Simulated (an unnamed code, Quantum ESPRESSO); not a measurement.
# Li3ClO (Pm-3m): modes at Γ and the response to a field

Which modes does Li3ClO (Pm-3m) have at the zone centre?

Program: Quantum ESPRESSO 7.5. Level of theory: DFT PBEsol, scalar-relativistic, plane waves, PseudoDojo norm-conserving pseudopotentials. Results are calculated unless marked as measured.

## Step 1: Starting point

Symmetry: Pm-3m, No. 221, cubic system. The conventional cell has a = 3.908 Å, b = 3.908 Å, c = 3.908 Å, α = 90.00°, β = 90.00°, γ = 90.00°. Li has 2 O at 1.95 Å and 8 Li at 2.76 Å and 4 Cl at 2.76 Å nearest. Nearest to Cl lie 12 Li at 2.76 Å. O has 6 Li at 1.95 Å nearest. Farther neighbours and most contacts between anions are not listed.

## Step 2: A probe with smearing

A cheap run with smearing and empty bands tells whether the crystal has a gap, which decides between fixed occupations and smearing later on.

File probe.in:

```
&control
   calculation = 'scf'
   prefix = 'x'
   outdir = './tmp'
   pseudo_dir = './pseudo'
   tprnfor = .true.
   tstress = .true.
   verbosity = 'high'
/
&system
   ibrav = 1
   celldm(1) = 7.38568653
   nat = 5
   ntyp = 3
   ecutwfc = 72.0
   occupations = 'smearing'
   smearing = 'gaussian'
   degauss = 0.01
/
&electrons
   conv_thr = 1.0d-07
   mixing_beta = 0.7
   electron_maxstep = 100
/
ATOMIC_SPECIES
 Li      6.9400  Li.upf
 Cl     35.4500  Cl.upf
 O      15.9990  O.upf
ATOMIC_POSITIONS crystal
 Li     0.000000000   0.500000000   0.500000000
 Li     0.500000000   0.000000000   0.500000000
 Li     0.500000000   0.500000000   0.000000000
 Cl     0.000000000   0.000000000   0.000000000
 O      0.500000000   0.500000000   0.500000000
K_POINTS automatic
 6 6 6 0 0 0
```

On the command line:

```
OMP_NUM_THREADS=1 mpirun -n 4 pw.x -nk 4 -in probe.in > probe.out
```

Log:

```text
[banners, grids, parts of the stress and lines that vanish by symmetry left out]
Program PWSCF v.7.5
     bravais-lattice index     =            1
     lattice parameter (alat)  =       7.3857  a.u.
[...]
kinetic-energy cutoff     =      72.0000  Ry
     charge density cutoff     =     288.0000  Ry
     scf convergence threshold =      1.0E-07
[...]
Exchange-correlation= PBESOL
                           (   1   4  10   8   0   0   0)
[...]
48 Sym. Ops., with inversion, found
[...]
(     0          1          0      )
                  (     0          0          1      )
[...]
(  0.0000000  1.0000000  0.0000000 )
                  (  0.0000000  0.0000000  1.0000000 )
[...]
(     0         -1          0      )
                  (     0          0          1      )
[...]
( -1.0000000  0.0000000  0.0000000 )
                  (  0.0000000  1.0000000  0.0000000 )
[...]
number of k points=    20  Gaussian smearing, width (Ry)=  0.0100
[...]
End of self-consistent calculation
[...]
the Fermi energy is     5.0658 ev
!    total energy              =    -109.12475322 Ry
[...]
convergence has been achieved in   8 iterations
[...]
atom    1 type  1   force =     0.00000000    0.00000000    0.00000000
     atom    2 type  1   force =     0.00000000    0.00000000    0.00000000
     atom    3 type  1   force =     0.00000000    0.00000000    0.00000000
     atom    4 type  2   force =     0.00000000    0.00000000    0.00000000
     atom    5 type  3   force =     0.00000000    0.00000000    0.00000000
[...]
Total force =     0.000000     Total SCF correction =     0.000000
[...]
total   stress  (Ry/bohr**3)                   (kbar)     P=      -31.17
[...]
XML data file, charge density, pseudopotentials, collected wavefunctions

   JOB DONE.
```

Wall time 4.3 s (4 MPI ranks of Arm Neoverse V2, shared host); 17 s of CPU time.

Read from the output:

```yaml
volume_per_atom: 11.94 Å³
pressure: -3.117 GPa
gap_on_the_k_mesh: 4.611 eV
```

A gap of 4.6 eV opens on this mesh, so the crystal is taken as an insulator; the start stands at -3.1 GPa.

## Step 3: Relaxation

The harmonic expansion starts where the forces on the atoms vanish, and stress shifts the frequencies, so cell and atoms are relaxed with tight thresholds.

File relax.in:

```
&control
   calculation = 'vc-relax'
   prefix = 'x'
   outdir = './tmp'
   pseudo_dir = './pseudo'
   tprnfor = .true.
   tstress = .true.
   forc_conv_thr = 2.0d-05
   etot_conv_thr = 1.0d-07
   nstep = 40
/
&system
   ibrav = 1
   celldm(1) = 7.38568653
   nat = 5
   ntyp = 3
   ecutwfc = 72.0
   occupations = 'fixed'
   nbnd = 13
/
&electrons
   conv_thr = 1.0d-11
   mixing_beta = 0.7
   electron_maxstep = 100
/
&ions
/
&cell
   press_conv_thr = 0.1
/
ATOMIC_SPECIES
 Li      6.9400  Li.upf
 Cl     35.4500  Cl.upf
 O      15.9990  O.upf
ATOMIC_POSITIONS crystal
 Li     0.000000000   0.500000000   0.500000000
 Li     0.500000000   0.000000000   0.500000000
 Li     0.500000000   0.500000000   0.000000000
 Cl     0.000000000   0.000000000   0.000000000
 O      0.500000000   0.500000000   0.500000000
K_POINTS automatic
 6 6 6 0 0 0
```

On the command line:

```
OMP_NUM_THREADS=1 mpirun -n 4 pw.x -nk 4 -in relax.in > relax.out
```

Log:

```text
[banners, grids, parts of the stress and lines that vanish by symmetry left out]
[banner, memory and clock lines left out]
Program PWSCF v.7.5

[...]
kinetic-energy cutoff     =      72.0000  Ry
     charge density cutoff     =     288.0000  Ry
     scf convergence threshold =      1.0E-11
[...]
energy convergence thresh.=      1.0E-07
     force convergence thresh. =      2.0E-05
     press convergence thresh. =      1.0E-01
     Exchange-correlation= PBESOL
                           (   1   4  10   8   0   0   0)
[...]
48 Sym. Ops., with inversion, found
[...]
number of k points=    20
[...]
End of self-consistent calculation
[...]
highest occupied, lowest unoccupied level (ev):     2.8355    7.4460
!    total energy              =    -109.12475330 Ry
[...]
convergence has been achieved in  13 iterations
[...]
atom    1 type  1   force =     0.00000000    0.00000000    0.00000000
     atom    2 type  1   force =     0.00000000    0.00000000    0.00000000
     atom    3 type  1   force =     0.00000000    0.00000000    0.00000000
     atom    4 type  2   force =     0.00000000    0.00000000    0.00000000
     atom    5 type  3   force =     0.00000000    0.00000000    0.00000000
     Total force =     0.000000     Total SCF correction =     0.000000
[...]
total   stress  (Ry/bohr**3)                   (kbar)     P=      -31.02
[...]
number of bfgs steps    =   0
[...]
CELL_PARAMETERS (alat=  7.38568653)
[...]
ATOMIC_POSITIONS (crystal)
Li               0.0000000000        0.5000000000        0.5000000000
Li               0.5000000000        0.0000000000        0.5000000000
Li               0.5000000000        0.5000000000        0.0000000000
Cl               0.0000000000        0.0000000000        0.0000000000
[...]
New effective cutoffs (rho, wfc):  290.38   72.76
[...]
End of self-consistent calculation
[...]
highest occupied, lowest unoccupied level (ev):     2.9616    7.6694
!    total energy              =    -109.12592285 Ry
[...]
convergence has been achieved in   7 iterations
[...]
atom    1 type  1   force =     0.00000000    0.00000000    0.00000000
     atom    2 type  1   force =     0.00000000    0.00000000    0.00000000
     atom    3 type  1   force =     0.00000000    0.00000000    0.00000000
     atom    4 type  2   force =     0.00000000    0.00000000    0.00000000
     atom    5 type  3   force =     0.00000000    0.00000000    0.00000000
     Total force =     0.000000     Total SCF correction =     0.000000
[...]
total   stress  (Ry/bohr**3)                   (kbar)     P=      -23.18
[...]
number of bfgs steps    =   1
[...]
CELL_PARAMETERS (alat=  7.38568653)
[...]
ATOMIC_POSITIONS (crystal)
[...]
New effective cutoffs (rho, wfc):  295.05   73.93
[...]
End of self-consistent calculation
[...]
highest occupied, lowest unoccupied level (ev):     3.1567    7.9025
!    total energy              =    -109.12700390 Ry
[...]
convergence has been achieved in   9 iterations
[...]
atom    1 type  1   force =     0.00000000    0.00000000    0.00000000
     atom    2 type  1   force =     0.00000000    0.00000000    0.00000000
     atom    3 type  1   force =     0.00000000    0.00000000    0.00000000
     atom    4 type  2   force =     0.00000000    0.00000000    0.00000000
[...]
Total force =     0.000000     Total SCF correction =     0.000000
[...]
total   stress  (Ry/bohr**3)                   (kbar)     P=      -10.49
[...]
number of bfgs steps    =   2
[...]
CELL_PARAMETERS (alat=  7.38568653)
[...]
ATOMIC_POSITIONS (crystal)
[...]
New effective cutoffs (rho, wfc):  298.88   74.89
[...]
End of self-consistent calculation
[...]
highest occupied, lowest unoccupied level (ev):     3.3188    8.0800
!    total energy              =    -109.12725822 Ry
[...]
convergence has been achieved in   9 iterations
[...]
Total force =     0.000000     Total SCF correction =     0.000000
[...]
total   stress  (Ry/bohr**3)                   (kbar)     P=        0.59
[...]
number of bfgs steps    =   3
[...]
CELL_PARAMETERS (alat=  7.38568653)
[...]
ATOMIC_POSITIONS (crystal)
[...]
New effective cutoffs (rho, wfc):  298.68   74.84
[...]
End of self-consistent calculation
[...]
highest occupied, lowest unoccupied level (ev):     3.3102    8.0706
!    total energy              =    -109.12725897 Ry
[...]
convergence has been achieved in   6 iterations
[...]
Total force =     0.000000     Total SCF correction =     0.000000
[...]
total   stress  (Ry/bohr**3)                   (kbar)     P=       -0.01
[...]
number of bfgs steps    =   4
[...]
small trust_radius: resetting bfgs history
[...]
CELL_PARAMETERS (alat=  7.38568653)
[...]
ATOMIC_POSITIONS (crystal)
[...]
New effective cutoffs (rho, wfc):  298.68   74.84
[...]
End of self-consistent calculation
[...]
highest occupied, lowest unoccupied level (ev):     3.3103    8.0706
!    total energy              =    -109.12725897 Ry
[...]
convergence has been achieved in   3 iterations
[...]
atom    3 type  1   force =     0.00000000    0.00000000    0.00000000
     atom    4 type  2   force =     0.00000000    0.00000000    0.00000000
     atom    5 type  3   force =     0.00000000    0.00000000    0.00000000
     Total force =     0.000000     Total SCF correction =     0.000000
[...]
total   stress  (Ry/bohr**3)                   (kbar)     P=       -0.01
[...]
bfgs converged in   6 scf cycles and   5 bfgs steps
[...]
End of BFGS Geometry Optimization
     Final enthalpy           =    -109.1272589691 Ry
     File ./tmp/x.bfgs deleted, as requested
[...]
CELL_PARAMETERS (alat=  7.38568653)
[...]
ATOMIC_POSITIONS (crystal)
[...]
Cl               0.0000000000        0.0000000000        0.0000000000
O                0.5000000000        0.5000000000        0.5000000000
[...]
Final scf calculation at the relaxed structure.
[...]
kinetic-energy cutoff     =      72.0000  Ry
     charge density cutoff     =     288.0000  Ry
     scf convergence threshold =      1.0E-13
[...]
press convergence thresh. =      1.0E-01
     Exchange-correlation= PBESOL
                           (   1   4  10   8   0   0   0)
[...]
48 Sym. Ops., with inversion, found
[...]
number of k points=    20
[...]
c_bands:  1 eigenvalues not converged
     c_bands:  1 eigenvalues not converged
[...]
End of self-consistent calculation
[...]
highest occupied, lowest unoccupied level (ev):     3.3101    8.0708
!    total energy              =    -109.12683827 Ry
[...]
convergence has been achieved in  18 iterations
[...]
atom    1 type  1   force =     0.00000000    0.00000000    0.00000000
     atom    2 type  1   force =     0.00000000    0.00000000    0.00000000
     atom    3 type  1   force =     0.00000000    0.00000000    0.00000000
     atom    4 type  2   force =     0.00000000    0.00000000    0.00000000
     atom    5 type  3   force =     0.00000000    0.00000000    0.00000000
     Total force =     0.000000     Total SCF correction =     0.000000
[...]
total   stress  (Ry/bohr**3)                   (kbar)     P=       -1.91
[...]
XML data file, charge density, pseudopotentials, collected wavefunctions
```

The job ended after 25 s (4 MPI ranks; 99 s of CPU time).

The steps of the relaxation:

```csv
step,energy less that of the first step (eV),largest force (eV/Å),pressure (GPa),volume (Å³)
1,0.0000,0.0000,-3.10,59.70
2,-0.0159,0.0000,-2.32,58.76
3,-0.0306,0.0000,-1.05,57.37
4,-0.0341,0.0000,0.06,56.27
5,-0.0341,0.0000,0.00,56.33
6,-0.0341,0.0000,0.00,56.33
7,-0.0284,0.0000,-0.19,56.33
```

```csv
"conventional cell, symmetrised",before,after,change
a (Å),3.908,3.833,-1.9 %
b (Å),3.908,3.833,-1.9 %
c (Å),3.908,3.833,-1.9 %
volume (Å³/atom),11.94,11.27,-5.7 %
```

Final coordinates:

```cif
data_structure
_symmetry_space_group_name_H-M 'P 1'
_symmetry_Int_Tables_number 1
_cell_length_a 3.8333
_cell_length_b 3.8333
_cell_length_c 3.8333
_cell_angle_alpha 90.000
_cell_angle_beta 90.000
_cell_angle_gamma 90.000
_cell_volume 56.33
loop_
_atom_site_label
_atom_site_type_symbol
_atom_site_fract_x
_atom_site_fract_y
_atom_site_fract_z
_atom_site_occupancy
Li1 Li 0.00000 0.50000 0.50000 1
Li2 Li 0.50000 0.00000 0.50000 1
Li3 Li 0.50000 0.50000 0.00000 1
Cl4 Cl 0.00000 0.00000 0.00000 1
O5 O 0.50000 0.50000 0.50000 1
```

The last row of the table of steps is pw.x's closing run on a basis chosen anew for the final cell, so its energy can jump.

Numbers from this step:

| Quantity | Value |
| --- | --- |
| volume per atom | 11.27 Å³ |
| pressure | -0.1910 GPa |
| gap on the k-mesh | 4.761 eV |

The volume changes by -5.7 % from the cell with which this run began.

## Step 4: Self-consistent run for the response

Perturbation theory inherits every error of the wavefunctions, so the threshold is set near the limit of the arithmetic. With a gap, occupations are fixed, which also allows the response to an electric field.

File scf.in:

```
&control
   calculation = 'scf'
   prefix = 'x'
   outdir = './tmp'
   pseudo_dir = './pseudo'
   tprnfor = .true.
   tstress = .true.
/
&system
   ibrav = 1
   celldm(1) = 7.2438597
   nat = 5
   ntyp = 3
   ecutwfc = 72.0
   occupations = 'fixed'
   nbnd = 13
/
&electrons
   conv_thr = 1.0d-12
   mixing_beta = 0.7
   electron_maxstep = 100
/
ATOMIC_SPECIES
 Li      6.9400  Li.upf
 Cl     35.4500  Cl.upf
 O      15.9990  O.upf
ATOMIC_POSITIONS crystal
 Li     0.000000000   0.500000000   0.500000000
 Li     0.500000000   0.000000000   0.500000000
 Li     0.500000000   0.500000000   0.000000000
 Cl     0.000000000   0.000000000   0.000000000
 O      0.500000000   0.500000000   0.500000000
K_POINTS automatic
 6 6 6 0 0 0
```

On the command line:

```
OMP_NUM_THREADS=1 mpirun -n 4 pw.x -nk 4 -in scf.in > scf.out
```

Log:

```text
[banners, grids, parts of the stress and lines that vanish by symmetry left out]
[banner, memory and clock lines left out]
Program PWSCF v.7.5

[...]
kinetic-energy cutoff     =      72.0000  Ry
     charge density cutoff     =     288.0000  Ry
     scf convergence threshold =      1.0E-12
[...]
Exchange-correlation= PBESOL
                           (   1   4  10   8   0   0   0)
[...]
48 Sym. Ops., with inversion, found
[...]
number of k points=    20
[...]
End of self-consistent calculation
[...]
highest occupied, lowest unoccupied level (ev):     3.3101    8.0708
!    total energy              =    -109.12683827 Ry
[...]
convergence has been achieved in  13 iterations
[...]
atom    1 type  1   force =     0.00000000    0.00000000    0.00000000
     atom    2 type  1   force =     0.00000000    0.00000000    0.00000000
     atom    3 type  1   force =     0.00000000    0.00000000    0.00000000
     atom    4 type  2   force =     0.00000000    0.00000000    0.00000000
     atom    5 type  3   force =     0.00000000    0.00000000    0.00000000
     Total force =     0.000000     Total SCF correction =     0.000000
[...]
total   stress  (Ry/bohr**3)                   (kbar)     P=       -1.91
[...]
XML data file, charge density, pseudopotentials, collected wavefunctions
```

It took 5.3 s on 4 MPI ranks; 21 s of CPU time.

The cell stands at -0.19 GPa, close enough for phonons.

[end of part 1 of 3]

[Host names and launcher messages were left out of these logs when they were recorded.]

[Logs are printed without paths, hosts, clocks, repeated set-up lines and the standing remarks that a program may print on its own settings, such as how far it seeks lower states.]

[Hosts, paths, dates, database ids (printed as entryN), source tags and the programs' standing remarks are cut or masked in the printed files.]
